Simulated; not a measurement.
# Dielectric response of Li2O (111) films, part 4 of 4

Wanted: ε of antifluorite Li2O (111) by finite fields on slabs, and the band edges against the vacuum where run.

Plane-wave DFT, PBEsol, built-in PAW.

So far, gap on the k-mesh (eV): step 2 (relaxation, 6 atoms, units 2) 3.04; step 16 (relaxation, 15 atoms, units 5) 3.16; step 17 (atoms held, 15 atoms, units 5, field 0.1 V/Å) 2.69; step 18 (single point, 15 atoms, units 5, field -0.1 V/Å) 2.69; step 20 (relaxing in the field, 15 atoms, units 5, field 0.05 V/Å) 3.05.

## Step 21: Field on, atoms free, 15 atoms, units 5, field -0.05 V/Å

The opposite sign, again from the field-free geometry; the difference of the two cancels what relaxes without a field.

input.yaml

```yaml
crystal:
  lattice:
    - [3.2668333279, -2.9e-09, 0.0]
    - [-1.6334166614, 2.8291606533, 0.0]
    - [0.0, 0.0, 30.0031120965]
  atoms:
    - { symbol: Li, position: [0.6666666667, 0.3333333333, 0.3038526168] }
    - { symbol: O, position: [0.3333333333, 0.6666666667, 0.3242478832] }
    - { symbol: Li, position: [0.0, 0.0, 0.3464914682] }
    - { symbol: Li, position: [0.3333333333, 0.6666666667, 0.3903941274] }
    - { symbol: O, position: [0.0, 0.0, 0.4123047181] }
    - { symbol: Li, position: [0.6666666667, 0.3333333333, 0.4341917018] }
    - { symbol: Li, position: [0.0, 0.0, 0.4781008845] }
    - { symbol: O, position: [0.6666666667, 0.3333333333, 0.4999999998] }
    - { symbol: Li, position: [0.3333333333, 0.6666666667, 0.5218991151] }
    - { symbol: Li, position: [0.6666666667, 0.3333333333, 0.5658082981] }
    - { symbol: O, position: [0.3333333333, 0.6666666667, 0.5876952819] }
    - { symbol: Li, position: [0.0, 0.0, 0.6096058723] }
    - { symbol: Li, position: [0.3333333333, 0.6666666667, 0.6535085316] }
    - { symbol: O, position: [0.0, 0.0, 0.6757521173] }
    - { symbol: Li, position: [0.6666666667, 0.3333333333, 0.6961473838] }
kpoints:
  mp_grid: { grid: [12, 12, 1] }
hamiltonian:
  xc: pbesol
scf:
  occupations: { method: fixed }
  convergence: { dr2_threshold: 1.0e-10 }
efield:
  axis: 3
  dipole_correction: true
  ramp_position: 0.97
  ramp_width: 0.06
  amplitude: -0.05
relax:
  f_tol: 0.0006
  max_steps: 70
output:
  write_potential: true
  write_density: true
  volumetric_format: npy
```

Run with:

```
> dft run input.yaml --threads 4 --pin off --max-ram 6144MiB --backend cpu --events-out ev --progress --plain --runs-dir out
```

Numbers of over 12 decimals in the logs are rounded to 6 here.

The log of the run:

```text
[...]
Crystal: 15 atoms, lattice volume = 277.301 Å³
Basis set: ecut = 420 eV, 5537 PW (Γ), exchange–correlation on 48×48×432 points (8 copies of the dense FFT grid, shifted against one another)
Bands: 45, of which v1, the nominal top of the filled ones, is band 30 counted from 1 (29 counted from 0)
Symmetry: 6 space group operations
k-points: 19 of 144 (time reversal used)
[...]
- { symbol: O, position: [0.666667, 0.333333, 0.500055] }
    - { symbol: Li, position: [0.333333, 0.666667, 0.521885] }
    - { symbol: Li, position: [0.666667, 0.333333, 0.565799] }
    - { symbol: O, position: [0.333333, 0.666667, 0.587763] }
    - { symbol: Li, position: [0, 0, 0.609606] }
    - { symbol: Li, position: [0.333333, 0.666667, 0.653521] }
    - { symbol: O, position: [0, 0, 0.675826] }
    - { symbol: Li, position: [0.666667, 0.333333, 0.696109] }
[key lines of the parts left out:]
SCF converged after 5 iterations
Free energy (F): -4848.672594 eV
Fermi energy:    -0.983777 eV
Dipole field:    D = -0.021125 V/Å  (p = -0.032374 e·Å, saw-weighted, corrected)
```

Run time: 37 s. Hardware: 4 threads of Arm Neoverse N1, shared host; peak memory 0.66 GiB; 2.4 min of CPU time.

The relaxation took 4 steps and lowered the energy by 1.8e-4 eV; the largest force on the free atoms ends at 2.9e-4 eV/Å.

The dipole is -0.0324 e·Å, and the gap on the mesh 3.053 eV.

## Step 22: Response with the atoms relaxed, 15 atoms, units 5

This step: plane-wave DFT, PBEsol, built-in PAW; response to a field along the normal, atoms relaxed.

Local field over the applied field, running mean. From the potentials at -0.05 and 0.05 V/Å; running mean over 2.667 Å, taken twice. The local field over applied field by z:

z (Å), local field over applied field and a bar:
```
      4.5      0.997 ##############################
      5.0      0.993 ##############################
      5.5      0.983 ##############################
      6.0      0.964 #############################
      6.5      0.906 ###########################
      7.0      0.777 #######################
      7.5      0.654 ###################
      8.0      0.510 ##############
      8.5      0.342 ########
      9.0      0.193 ###
      9.5      0.141 #
     10.0      0.121 #
     10.5      0.097 
     11.0      0.113 #
     11.5      0.137 #
     12.0      0.147 ##
     12.5      0.141 #
     13.0      0.136 #
     13.5      0.135 #
     14.0      0.136 #
     14.5      0.137 #
     15.0      0.138 #
     15.5      0.137 #
     16.0      0.136 #
     16.5      0.135 #
     17.0      0.136 #
     17.5      0.141 #
     18.0      0.147 ##
     18.5      0.138 #
     19.0      0.113 #
     19.5      0.097 
     20.0      0.120 #
     20.5      0.141 #
     21.0      0.192 ###
     21.5      0.340 ########
     22.0      0.509 ##############
     22.5      0.654 ###################
     23.0      0.776 #######################
     23.5      0.905 ###########################
     24.0      0.964 #############################
     24.5      0.983 ##############################
     25.0      0.993 ##############################
     25.5      0.997 ##############################
```

The induced dipole is that of a conductor 12.68 Å thick.

## Step 23: Electronic ε from the series

This step: plane-wave DFT, PBEsol, built-in PAW; permittivity from the thickness series, atoms held.

Each added layer adds t(1 − 1/ε) to the dipole term, so the slope against thickness gives ε without a choice of where the film ends.

This step gave:

```
slope                : 0.6599
intercept of the fit : 2.150 Å
ε of the interior    : 2.940
```

The equivalent conductor thickness by distance between the outer atoms:

| distance between the outer atoms (Å) | equivalent conductor thickness (Å) |
| --- | --- |
| 3.88 | 4.71 |
| 6.51 | 6.45 |
| 11.77 | 9.92 |

By hand, from the thinnest and the thickest film: slope = (9.916 − 4.706) / (11.770 − 3.875) = 0.660, so ε = 1/(1 − 0.660) = 2.94.

## Step 24: Static ε from the series

This step: plane-wave DFT, PBEsol, built-in PAW; permittivity from the thickness series, atoms relaxed.

The same fit for the relaxed films. The nearer its slope lies to 1, the more ε hangs on small errors.

This step gave:

- slope: 0.8636
- intercept of the fit: 2.511 Å
- ε of the interior: 7.329

Equivalent conductor thickness against distance between the outer atoms:

| distance between the outer atoms (Å) | equivalent conductor thickness (Å) |
| --- | --- |
| 3.88 | 5.86 |
| 6.51 | 8.13 |
| 11.77 | 12.7 |

By hand, from the thinnest and the thickest film: slope = (12.677 − 5.858) / (11.771 − 3.875) = 0.864, so ε = 1/(1 − 0.864) = 7.33. One nm of such a film has the capacitance of 3.9/7.33 = 0.53 nm of SiO₂ (its equivalent oxide thickness).

## Step 25: A changed input

This step: plane-wave DFT, PBEsol, built-in PAW.

System of this step: Li2O (111), 2 units. The cell holds 6 atoms: 4 Li and 2 O. Its edges and angles: a = 3.267 Å, b = 3.267 Å, c = 22.001 Å, α = 90.0°, β = 90.0°, γ = 120.0°. It derives from Li2O (antifluorite Li2O). Vacuum lies along c.

An input spoilt on purpose, to show how the run answers: it repeats the earlier run at 0.1 V/Å, 2 units with efield.axis from 3 to 0, and scf.max_iter set to 80.

input.yaml

```yaml
crystal:
  lattice:
    - [3.2668333279, -2.9e-09, 0.0]
    - [-1.6334166614, 2.8291606533, 0.0]
    - [0.0, 0.0, 22.0010373655]
  atoms:
    - { symbol: Li, position: [0.6666666667, 0.3333333333, 0.4119359758] }
    - { symbol: O, position: [0.3333333333, 0.6666666667, 0.4397106173] }
    - { symbol: Li, position: [0.0, 0.0, 0.4700411097] }
    - { symbol: Li, position: [0.3333333333, 0.6666666667, 0.5299588899] }
    - { symbol: O, position: [0.0, 0.0, 0.5602893814] }
    - { symbol: Li, position: [0.6666666667, 0.3333333333, 0.5880640259] }
kpoints:
  mp_grid: { grid: [12, 12, 1] }
hamiltonian:
  xc: pbesol
scf:
  occupations: { method: fixed }
  convergence: { dr2_threshold: 1.0e-10 }
  max_iter: 80
efield:
  axis: 0
  dipole_correction: true
  ramp_position: 0.97
  ramp_width: 0.06
  amplitude: 0.1
output:
  write_potential: true
  write_density: true
  volumetric_format: npy
```

The log of the run:

```text
Error: invalid value for `efield.axis`: must be in [1, 3]; got 0
```

Run time: 0.04 s. Hardware: 4 threads; peak memory 0.03 GiB.

The input was rejected at the start.

The program's message: “Error: invalid value for `efield.axis`: must be in [1, 3]; got 0”

The fault put into the input: an axis of 0, outside the range 1 to 3.

## Step 26: Varying the input

An input spoilt on purpose, to show how the run answers: it repeats the earlier run at 0.1 V/Å, 2 units with efield.ramp_width from 0.06 to 0.9, and scf.max_iter set to 60.

Changes to input.yaml since step 25:

```diff
@@ -19,8 +19,8 @@
   convergence: { dr2_threshold: 1.0e-10 }
-  max_iter: 80
+  max_iter: 60
 efield:
-  axis: 0
+  axis: 3
   dipole_correction: true
   ramp_position: 0.97
-  ramp_width: 0.06
+  ramp_width: 0.9
   amplitude: 0.1
```

The log of the run:

```text
Engine: dft, aarch64-unknown-linux-gnu
Pseudopotentials: kind: paw
Pseudopotential: Li, paw, valence charge 3, recommended cutoff 420 eV (normal), Li.paw
Pseudopotential: O, paw, valence charge 6, recommended cutoff 420 eV (normal), O.paw
Functional definition: PBEsol
  exchange = pbesol_x
  correlation = pbesol_c
Crystal: 6 atoms, lattice volume = 203.342 Å³
Basis set: ecut = 420 eV, 4069 PW (Γ)
Bands: 18, of which v1, the nominal top of the filled ones, is band 12 counted from 1 (11 counted from 0)
Symmetry: 6 space group operations
k-points: 19 of 144 (time reversal used)
Non-local potential: Li, projectors of the file, l = 0: 3, l = 1: 2, l = 2: 1
Non-local potential: O, projectors of the file, l = 0: 2, l = 1: 2, l = 2: 1
PAW form: soft (Blöchl's): semilocal exchange-correlation on the pseudo side does not see the compensation charge
PAW frozen core: O, regenerated for the run's functional, and the local potential with it (the file was generated under x = pbe(κ = 0.804, μ = 0.219515), c = pbe(β = 0.066725))
PAW one-centre angular grid: Li, 110 points (default); XC on 64 Gauss nodes
PAW one-centre angular grid: O, 110 points (default); XC on 64 Gauss nodes
Initial density: superposition of atomic densities (neutral atoms: chi_scale 0, normalization atom, screened)
Initial wavefunctions: pseudopotential atomic-orbital guess
Functional: x = pbesol(κ = 0.804, μ = 0.123457), c = pbesol(β = 0.046)
Error: efield: ion 0 (Li) at fractional coordinate 0.4119 along the field axis lies inside the sawtooth ramp with 2 of the planes that the density is read on at each end, [0.9567, 0.8833] — the ramp must sit in vacuum (an ion there feels the fictitious reversed slope); set or move the ramp (efield.ramp_position / ramp_width) or move the geometry
```

Elapsed: 0.23 s, on 4 threads; peak memory 0.22 GiB.

The input was rejected at the start.

The program's message: “Error: efield: ion 0 (Li) at fractional coordinate 0.4119 along the field axis lies inside the sawtooth ramp with 2 of the planes that the density is read on at each end, [0.9567, 0.8833] — the ramp m …”

The fault put into the input: a ramp so wide that it reaches the atoms.

## Step 27: Outcome

| Property | Result |
| --- | --- |
| electronic ε from the thickness series | 2.94 |
| static ε from the thickness series | 7.33 |
| local electronic ε, middle of 5 units | 2.94 |

The films give an electronic ε of 2.94 and a static ε of 7.33. The slope of the series and the field inside the thickest film give 2.94 and 2.94, in agreement. Ions raise ε from 2.94 to 7.33. The in-plane lattice constants are held at typed bulk values. Semilocal functionals tend to overestimate the electronic ε a little.

[Logs are printed without paths, hosts, clocks, repeated set-up lines and the standing remarks that a program may print on its own settings, such as how far it seeks lower states.]

[Hosts, paths, dates, database ids (printed as entryN), source tags and the programs' standing remarks are cut or masked in the printed files.]

[Maps of the electrostatic potential energy from the program leave out the sawtooth potential of an applied field or a dipole correction, so their vacuum need not be flat; planar profiles and work functions include it.]
